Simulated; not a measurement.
# Stack of 2H-WS2 under 2H-WSe2, upper layer turned by 180° in a perpendicular field

What dipole does a perpendicular field induce in the stack of 2H-WS2 under 2H-WSe2, upper layer turned by 180°, and does the gap follow? A positive field points along +c.

Method: plane-wave DFT, PBE-D3(BJ), built-in PAW.

This is a report of a sequence of runs, with most program output left out.

## Step 1: The starting structure

The cell holds 6 atoms: 2 S, 2 W and 2 Se. Its edges and angles: a = 3.250 Å, b = 3.250 Å, c = 51.566 Å, α = 90.0°, β = 90.0°, γ = 120.0°. Regions: layer 1: 2H-WS2, 3 atoms (2 S and 1 W); layer 2: 2H-WSe2, 3 atoms (2 Se and 1 W). Vacuum lies along c.

## Step 2: Relaxation

The starting cell is a guess, so the in-plane lattice and the atoms are relaxed first, with the slab cut off from its images along the normal.

Input file input.yaml:

```yaml
crystal:
  lattice:
    - [3.25, 0.0, 0.0]
    - [-1.625, 2.8145825623, 0.0]
    - [0.0, 0.0, 51.565968168]
  atoms:
    - { symbol: S, position: [0.3333333333, 0.6666666667, 0.4004579131] }
    - { symbol: W, position: [0.0, 0.0, 0.4341586305] }
    - { symbol: S, position: [0.3333333333, 0.6666666667, 0.4678593478] }
    - { symbol: Se, position: [0.0, 0.0, 0.5270068846] }
    - { symbol: W, position: [0.3333333333, 0.6666666667, 0.5632744857] }
    - { symbol: Se, position: [0.0, 0.0, 0.5995420869] }
  periodic: [true, true, false]
kpoints:
  mp_grid: { grid: [12, 12, 1] }
hamiltonian:
  xc: pbe
  dispersion: d3bj
scf:
  occupations: { method: fermi_dirac, width: 0.05 }
  convergence: { dr2_threshold: 1.0e-09 }
relax:
  f_tol: 0.004
  max_steps: 90
  cell: {}
output:
  write_potential: true
  write_density: true
  volumetric_format: npy
```

The run is started by

```
> dft run input.yaml --threads 4 --pin off --max-ram 8192MiB --backend cpu --events-out ev --progress --plain --runs-dir out
```

Run time: 2.6 min. Hardware: 4 threads of Intel Xeon at 2.50GHz (Skylake/Cascade Lake), shared host; peak memory 1 GiB; 9.9 min of CPU time.

Relaxation path:

```csv
step,energy less that of the first step (eV),largest force component (eV/Å),volume (Å³)
1,0.0000,2.9163,471.69
2,-1.0433,0.5022,464.97
3,-1.0876,0.1145,460.19
4,-1.0906,0.0213,461.70
5,-1.0912,0.0068,462.13
6,-1.0913,0.0007,462.13
7*,-1.0909,0.0008,462.13
```

Relaxation steps marked * repeat the geometry before them on a plane-wave basis chosen anew for their cell, so energy and pressure can jump there.

The run keeps the 6 symmetry operations that it works with, so distortions that break them were not tested.

```csv
cell as run,before,after,change
a (Å),3.250,3.217,-1.0 %
b (Å),3.250,3.217,-1.0 %
```

The atoms that moved most (Å, along periodic axes as changes of fractional coordinates times the final cell, across vacuum about the mean position):

```csv
atom,dx,dy,dz,length
S1,0.000,0.000,0.388,0.388
Se6,0.000,0.000,-0.365,0.365
W2,0.000,0.000,0.205,0.205
W5,0.000,0.000,-0.205,0.205
Se4,0.000,0.000,-0.044,0.044
S3,0.000,0.000,0.022,0.022
```

The relaxed structure:

```xyz
6
Lattice="3.2169 0.0000 0.0000 -1.6084 2.7859 0.0000 0.0000 0.0000 51.5660" Properties=species:S:1:pos:R:3
S     0.0000    1.8573   21.0378
W     0.0000    0.0000   22.5932
S     0.0000    1.8573   24.1473
Se    0.0000    0.0000   27.1312
W     0.0000    1.8573   28.8405
Se    0.0000    0.0000   30.5507
```

The lattice constant a goes from 3.250 to 3.217 Å.

## Step 3: Single point, field 0, start network

A sawtooth potential applies the field, turning back in the middle of the vacuum. With the dipole correction the typed value is the field outside the slab. The induced dipole is small, so the SCF threshold is tight.

The cell differs from the one that the last finished run ended in (c 51.566 → 27.513 Å).

Input file input.yaml:

```yaml
crystal:
  lattice:
    - [3.216871546, 0.0, 0.0]
    - [-1.608435773, 2.7858924795, 0.0]
    - [0.0, 0.0, 27.5128874433]
  atoms:
    - { symbol: S, position: [0.3333333333, 0.6666666667, 0.3271194279] }
    - { symbol: W, position: [0.0, 0.0, 0.3836532673] }
    - { symbol: S, position: [0.3333333333, 0.6666666667, 0.4401400608] }
    - { symbol: Se, position: [0.0, 0.0, 0.5485949234] }
    - { symbol: W, position: [0.3333333333, 0.6666666667, 0.6107215539] }
    - { symbol: Se, position: [0.0, 0.0, 0.6728805721] }
kpoints:
  mp_grid: { grid: [18, 18, 1] }
  band_path:
    path: [[0, 0, 0], [0.5, 0, 0], [0.33333333, 0.33333333, 0], [0, 0, 0]]
    npoints: 16
hamiltonian:
  xc: pbe
  dispersion: d3bj
scf:
  occupations: { method: fermi_dirac, width: 0.02585 }
  convergence: { dr2_threshold: 1.0e-10 }
efield:
  axis: 3
  dipole_correction: true
  ramp_position: 0.97
  ramp_width: 0.06
  amplitude: 0
output:
  dos: { projected: true, e_range: [-6, 5] }
  write_potential: true
  write_density: true
  volumetric_format: npy
  elf: true
```

It took 33 s on 4 threads; peak memory 0.87 GiB.

Numbers from this step:

```yaml
gap_on_the_k_mesh: 0.9784 eV
dipole_along_the_normal: 0.004718 e·Å
gap_along_the_path: 0.9784 eV
smallest_direct_gap_along_the_path: 0.9784 eV
step_between_the_vacuum_levels: -0.09528 eV
ionisation_energy_upper_face: 4.992 eV
electron_affinity_upper_face: 4.013 eV
ionisation_energy_lower_face: 5.087 eV
gap_the_smaller_of_path_and_mesh: 0.9784 eV
```

Running mean over a fixed 2.7 Å (it still follows the layers) of the planar mean; the ramp of the sawtooth is left out. The electron's electrostatic potential energy less the Fermi level by z:

```csv
z (Å),electron's electrostatic potential energy less the Fermi level (eV)
3.5,4.60
4.0,4.60
4.5,4.60
5.0,4.59
5.5,4.59
6.0,4.56
6.5,4.43
7.0,3.80
7.5,1.88
8.0,-0.572
8.5,-2.92
9.0,-6.19
9.5,-9.96
10.0,-11.7
10.5,-11.7
11.0,-11.7
11.5,-10.6
12.0,-7.13
12.5,-3.72
13.0,-1.93
13.5,-1.07
14.0,-0.834
14.5,-1.92
15.0,-4.14
15.5,-7.56
16.0,-9.88
16.5,-10.3
17.0,-10.3
17.5,-10.1
18.0,-8.22
18.5,-4.76
19.0,-2.13
19.5,-0.167
20.0,1.73
20.5,3.43
21.0,4.26
21.5,4.45
22.0,4.49
22.5,4.50
23.0,4.50
23.5,4.50
24.0,4.50
```

The density of states has structure finer than the step of the table below, so its rows give means over 0.2 eV, whole bins alone (the curve runs from -6 to 2.46 eV). Peaks (eV: height): -5.94: 8.55, -4.76: 12.5, -4.51: 12.6, -3.22: 10.1, 1.50: 10.9, 1.72: 9.00, 2.11: 9.20.

Density of states against energy, zero at the Fermi level of the run, which the smearing sets inside the gap; means over each step:

```csv
energy (eV),density of states (states/eV a cell)
-5.8,3.96
-5.6,4.59
-5.4,4.60
-5.2,2.06
-5.0,3.30
-4.8,7.16
-4.6,5.41
-4.4,4.96
-4.2,2.72
-4.0,5.08
-3.8,4.44
-3.6,4.27
-3.4,5.20
-3.2,6.09
-3.0,4.94
-2.8,5.20
-2.6,4.97
-2.4,4.94
-2.2,4.25
-2.0,5.72
-1.8,4.61
-1.6,3.10
-1.4,3.55
-1.2,3.59
-1.0,2.48
-0.8,1.33
-0.6,0.690
-0.4,0.00357
-0.2,0
0.0,0
0.2,0
0.4,0.00249
0.6,0.227
0.8,1.34
1.0,2.83
1.2,3.64
1.4,6.29
1.6,7.10
1.8,6.53
2.0,6.16
2.2,6.93
```

Projected DOS per atom over height of the atomic layer and energy from the Fermi level. Layers: S W S Se W Se from below.

Ten even steps from '_' (0.00 states/eV) to '@' (3.13 states/eV), each cell a mean:
```
..--..::%%::
..##....++..
::@@::__--..
..++..__..__
__..________
____________
____________
____________
________::__
______::++::
__--__..::..
..++..::--::
::....::--::
::__::--::--
==::==::::::
::::::::::::
::::::::::::
::::::......
------------
..........::
------......
::::::--::--
```
Columns: height of the atomic layer (Å) from 9 to 18.5 (not evenly spaced); rows upwards: energy from the Fermi level (eV) from -5.96 to 2.41.

The electronic bands at the labelled points (eV, zero at the Fermi level of the run, which the smearing sets inside the gap):

```csv
point,band 33,band 34,band 35,band 36,band 37,band 38,band 39,band 40
Γ,-1.45,-1.45,-1.30,-0.56,1.62,1.62,1.81,1.81
halfway,-2.24,-1.95,-1.80,-1.58,1.10,1.31,1.54,1.97
M,-2.56,-2.07,-1.58,-1.16,1.53,1.99,2.29,2.43
halfway,-3.17,-2.83,-1.64,-0.85,1.21,1.96,2.23,2.44
K,-3.37,-3.02,-1.21,-0.49,0.49,1.49,1.83,2.50
halfway,-2.40,-2.01,-1.85,-1.26,0.75,1.21,1.59,1.79
Γ,-1.45,-1.45,-1.30,-0.56,1.62,1.62,1.81,1.81
```

Electrostatic potential energy in the ca plane at fractional y = 0.667, with atoms of S and W within 0.2 Å of it. With pseudopotentials it is smooth inside the atoms' cores, unlike the true potential.

Values in eV, 5 rows by 16 columns, each cell a mean:
```
  8   8   8   8   8   8   7   4  -9  -8   4   7   4  -7   2   2
  8   8   8   8   8   8   5  -1  -4  -4  -1   6   5  -2  -3  -6
  8   8   8   8   8   8  -4 -30  -4  -5 -30  -3   7   4 -24 -35
  8   8   8   8   8   8  -8 -32  -6  -8 -32  -6   7   4 -28 -38
  8   8   8   8   8   8   3 -11  -3  -3 -12   3   6   1 -10 -18
```
Columns run along c (16.0 Å, from fractional 0.06 to 0.65 of the cell; values clipped at the 3rd and 97th percentile), rows up along a (3.2 Å). Atoms in or near the plane, at fractional coordinates: S at (0.33, 0.33), S at (0.44, 0.33), W at (0.61, 0.33).

Valence density in the ca plane at fractional y = 0.667, with atoms of S and W within 0.2 Å of it. It is the smooth field of the valence electrons, not physical close to the nuclei.

Values in e/Å³, 5 rows by 16 columns, each cell a mean:
```
0.0 0.0 0.0 0.0 0.0 0.0 0.1 0.2 0.5 0.5 0.2 0.1 0.2 0.5 0.3 0.3
0.0 0.0 0.0 0.0 0.0 0.0 0.1 0.4 0.4 0.4 0.4 0.1 0.1 0.4 0.5 0.6
0.0 0.0 0.0 0.0 0.0 0.0 0.5 0.9 0.5 0.6 0.9 0.4 0.1 0.2 2.0 3.3
0.0 0.0 0.0 0.0 0.0 0.0 0.6 0.8 0.6 0.6 0.8 0.5 0.1 0.2 2.6 4.0
0.0 0.0 0.0 0.0 0.0 0.0 0.2 0.7 0.5 0.5 0.7 0.2 0.1 0.3 0.8 1.3
```
Columns run along c (16.0 Å, from fractional 0.06 to 0.65 of the cell), rows up along a (3.2 Å). Atoms in or near the plane, at fractional coordinates: S at (0.33, 0.33), S at (0.44, 0.33), W at (0.61, 0.33).

ELF in the ca plane at fractional y = 0.667, with atoms of S and W within 0.2 Å of it. It is the smooth field of the valence electrons, not physical close to the nuclei.

Ten even steps from '0' (0.00) to '9' (0.94), each cell a mean:
```
00000000000000000012332232123320026777653334
00000000000000000012221232122210026777653334
00000000000000013467764222367764014666632223
00000000000000247898787423688898301244335663
00000000000001368996247523762499610012246356
00000000000001369996147523751399610012256256
00000000000000257998787423687798401234336664
00000000000000013678875222478875113566532332
```
Columns run along c (16.0 Å, from fractional 0.06 to 0.65 of the cell), rows up along a (3.2 Å). Atoms in or near the plane, at fractional coordinates: S at (0.33, 0.33), S at (0.44, 0.33), W at (0.61, 0.33).

The gap is 0.98 eV, with the valence edge 4.99 eV and the conduction edge 4.01 eV under the upper vacuum level. Spin-orbit coupling, left out in this run, matters for the bands of elements this heavy.

## Step 4: Single point, field 0.05 V/Å

Changes to input.yaml since step 3:

```diff
@@ -28,5 +28,4 @@
   ramp_width: 0.06
-  amplitude: 0
+  amplitude: 0.05
 output:
-  dos: { projected: true, e_range: [-6, 5] }
   write_potential: true
@@ -34,2 +33 @@
   volumetric_format: npy
-  elf: true
```

Elapsed: 34 s, on 4 threads; peak memory 0.84 GiB.

The dipole is 0.0314 e·Å, 0.0267 e·Å from its value without field, and the gap 0.936 eV.

## Step 5: Single point, field -0.05 V/Å

Changes to input.yaml since step 4:

```diff
@@ -28,3 +28,3 @@
   ramp_width: 0.06
-  amplitude: 0.05
+  amplitude: -0.05
 output:
```

It took 34 s on 4 threads; peak memory 0.84 GiB.

The dipole is -0.0219 e·Å, -0.0267 e·Å from its value without field, and the gap 1.020 eV.

## Step 6: Single point, field 0.1 V/Å

Changes to input.yaml since step 5:

```diff
@@ -26,5 +26,5 @@
   dipole_correction: true
-  ramp_position: 0.97
-  ramp_width: 0.06
-  amplitude: -0.05
+  ramp_position: 0.96
+  ramp_width: 0.0854
+  amplitude: 0.1
 output:
```

The job ended after 33 s (4 threads; peak memory 0.84 GiB).

The dipole is 0.0581 e·Å, 0.0533 e·Å from its value without field, and the gap 0.895 eV.

## Step 7: Single point, field -0.1 V/Å

Changes to input.yaml since step 6:

```diff
@@ -28,3 +28,3 @@
   ramp_width: 0.0854
-  amplitude: 0.1
+  amplitude: -0.1
 output:
```

Elapsed: 35 s, on 4 threads; peak memory 0.84 GiB.

The dipole is -0.0486 e·Å, -0.0533 e·Å from its value without field, and the gap 1.063 eV.

## Step 8: Single point, field 0.2 V/Å

Changes to input.yaml since step 7:

```diff
@@ -28,3 +28,3 @@
   ramp_width: 0.0854
-  amplitude: -0.1
+  amplitude: 0.2
 output:
```

The job ended after 32 s (4 threads; peak memory 0.84 GiB; 2.1 min of CPU time).

The dipole is 0.111 e·Å, 0.107 e·Å from its value without field, and the gap 0.811 eV.

## Step 9: Single point, field -0.2 V/Å

Changes to input.yaml since step 8:

```diff
@@ -28,3 +28,3 @@
   ramp_width: 0.0854
-  amplitude: 0.2
+  amplitude: -0.2
 output:
```

Elapsed: 31 s, on 4 threads; peak memory 0.85 GiB; 2 min of CPU time.

The dipole is -0.102 e·Å, -0.107 e·Å from its value without field, and the gap 1.117 eV.

## Step 10: Atoms held, field 0.3 V/Å

Changes to input.yaml since step 9:

```diff
@@ -26,5 +26,5 @@
   dipole_correction: true
-  ramp_position: 0.96
-  ramp_width: 0.0854
-  amplitude: -0.2
+  ramp_position: 0.9574
+  ramp_width: 0.0906
+  amplitude: 0.3
 output:
```

Run time: 32 s. Hardware: 4 threads; peak memory 0.84 GiB.

The dipole is 0.165 e·Å, 0.160 e·Å from its value without field, and the gap 0.729 eV.

## Step 11: Single point, field -0.3 V/Å

Changes to input.yaml since step 10:

```diff
@@ -28,3 +28,3 @@
   ramp_width: 0.0906
-  amplitude: 0.3
+  amplitude: -0.3
 output:
```

Wall time 33 s (4 threads); peak memory 0.85 GiB; 2.1 min of CPU time.

The dipole is -0.155 e·Å, -0.160 e·Å from its value without field, and the gap 1.147 eV.

## Step 12: Atoms held, field 0.4 V/Å

Changes to input.yaml since step 11:

```diff
@@ -26,5 +26,5 @@
   dipole_correction: true
-  ramp_position: 0.9574
-  ramp_width: 0.0906
-  amplitude: -0.3
+  ramp_position: 0.9237
+  ramp_width: 0.1581
+  amplitude: 0.4
 output:
```

Wall time 36 s (4 threads); peak memory 0.84 GiB; 2.3 min of CPU time.

The dipole is 0.218 e·Å, 0.214 e·Å from its value without field, and the gap 0.647 eV.

## Step 13: Single point, field -0.4 V/Å

Changes to input.yaml since step 12:

```diff
@@ -28,3 +28,3 @@
   ramp_width: 0.1581
-  amplitude: 0.4
+  amplitude: -0.4
 output:
```

It took 38 s on 4 threads; peak memory 0.83 GiB; 2.4 min of CPU time.

The dipole is -0.209 e·Å, -0.213 e·Å from its value without field, and the gap 1.173 eV.

## Step 14: Response, atoms held

This step: plane-wave DFT, PBE-D3(BJ), built-in PAW; response to a field along the normal, atoms held.

The dipoles give the slope, and the difference of two potentials shows where the field is screened.

This step gave:

- equivalent conductor thickness p/(ε₀AE): 10.77 Å
- distance between the outer atoms: 9.513 Å

The dipole of the cell by applied field:

```csv
applied field (V/Å),dipole of the cell (e·Å)
-0.400,-0.209
-0.300,-0.155
-0.200,-0.102
-0.100,-0.0486
-0.050,-0.0219
0.000,0.00472
0.050,0.0314
0.100,0.0581
0.200,0.111
0.300,0.165
0.400,0.218
```

Local field over the applied field, running mean. From the potentials at -0.05 and 0.05 V/Å; running mean over 2.8 Å. The local field over applied field by z:

z (Å), local field over applied field and a bar:
```
      4.5      0.999 ##############################
      5.0      0.996 ##############################
      5.5      0.988 ##############################
      6.0      0.965 #############################
      6.5      0.910 ###########################
      7.0      0.804 ########################
      7.5      0.659 ###################
      8.0      0.498 ##############
      8.5      0.336 #########
      9.0      0.200 #####
      9.5      0.107 ##
     10.0      0.061 #
     10.5      0.043 
     11.0      0.052 #
     11.5      0.081 #
     12.0      0.132 ###
     12.5      0.195 #####
     13.0      0.240 ######
     13.5      0.254 #######
     14.0      0.241 ######
     14.5      0.197 #####
     15.0      0.132 ###
     15.5      0.076 #
     16.0      0.048 
     16.5      0.035 
     17.0      0.034 
     17.5      0.048 
     18.0      0.080 #
     18.5      0.156 ####
     19.0      0.284 ########
     19.5      0.443 #############
     20.0      0.607 ##################
     20.5      0.760 #######################
     21.0      0.881 ##########################
     21.5      0.951 #############################
     22.0      0.981 #############################
     22.5      0.993 ##############################
     23.0      0.998 ##############################
```

The induced electron density oscillates, so the rows of the table below give means over windows of 3.15 Å about each position, cut where the curve ends. Its maxima inside the range that stand out by 2 % of the span (Å: e/Å³ per V/Å): 8.0: 0.00362, 9.2: 0.00111, 11.2: 3.9e-4, 14.2: 0.00209, 17.5: 6.8e-4. Its minima: 8.9: 9.0e-4, 9.9: -5.3e-4, 12.9: -0.00206, 16.0: -5.2e-4, 19.6: -0.00359.

Electrons, planar mean, per unit field. Induced electron density against z; means over each step:

```csv
z (Å),induced electron density (e/Å³ per V/Å)
5.59,2.1e-4
8.74,0.00142
11.89,-6.2e-4
15.04,6.3e-4
18.19,-8.9e-4
21.34,-7.6e-4
```

The smaller of the gaps on the path and on the k-mesh, counted as 0 under 0.03 eV. Gap against applied field:

```csv
applied field (V/Å),gap (eV)
-0.400,1.17
-0.300,1.15
-0.200,1.12
-0.100,1.06
-0.050,1.02
0.000,0.978
0.050,0.936
0.100,0.895
0.200,0.811
0.300,0.729
0.400,0.647
```

By hand: between -0.05 and 0.05 V/Å the dipole changes by 0.05334 e·Å, a slope of 0.5334 e·Å²/V. A perfect conductor of thickness t has p = ε₀AEt, so t = 180.95 × 0.5334 / 8.962 = 10.77 Å (e/ε₀ = 180.95 V·Å, A in Å²).

The induced dipole is that of a conductor 10.77 Å thick.

## Step 15: What came out

```json
{
  "gap without field": "0.978 eV",
  "ionisation energy, upper face": "4.99 eV",
  "electron affinity, upper face": "4.01 eV",
  "step between the vacuum levels": "-0.0953 eV",
  "equivalent conductor thickness, atoms held": "10.8 Å"
}
```

**Reading.** The induced dipole equals that of a perfect conductor 10.77 Å thick, while the outer atoms lie 9.51 Å apart; an out-of-plane ε follows only once a thickness t is chosen, by 1 − 1/ε = 10.77 Å / t. The two faces differ: the vacuum level above lies 0.10 eV lower than the one below. The gap goes from 0.98 eV to 1.17 eV at -0.4 V/Å. With the field reversed the gap is 0.65 eV at 0.4 V/Å. Semilocal functionals give gaps that are too small, and excitons are not included. Spin-orbit coupling is left out, which matters for the bands of elements this heavy.

[Logs are printed without paths, hosts, clocks, repeated set-up lines and the standing remarks that a program may print on its own settings, such as how far it seeks lower states.]

[Hosts, paths, dates, database ids (printed as entryN), source tags and the programs' standing remarks are cut or masked in the printed files.]

[Maps of the electrostatic potential energy from the program leave out the sawtooth potential of an applied field or a dipole correction, so their vacuum need not be flat; planar profiles and work functions include it.]

[The density of states shown here was stored with 400 of the rows of the run's finer table, so its peaks can read low, often by over a quarter, or be missed, and its means over a window can be off by a tenth or more.]
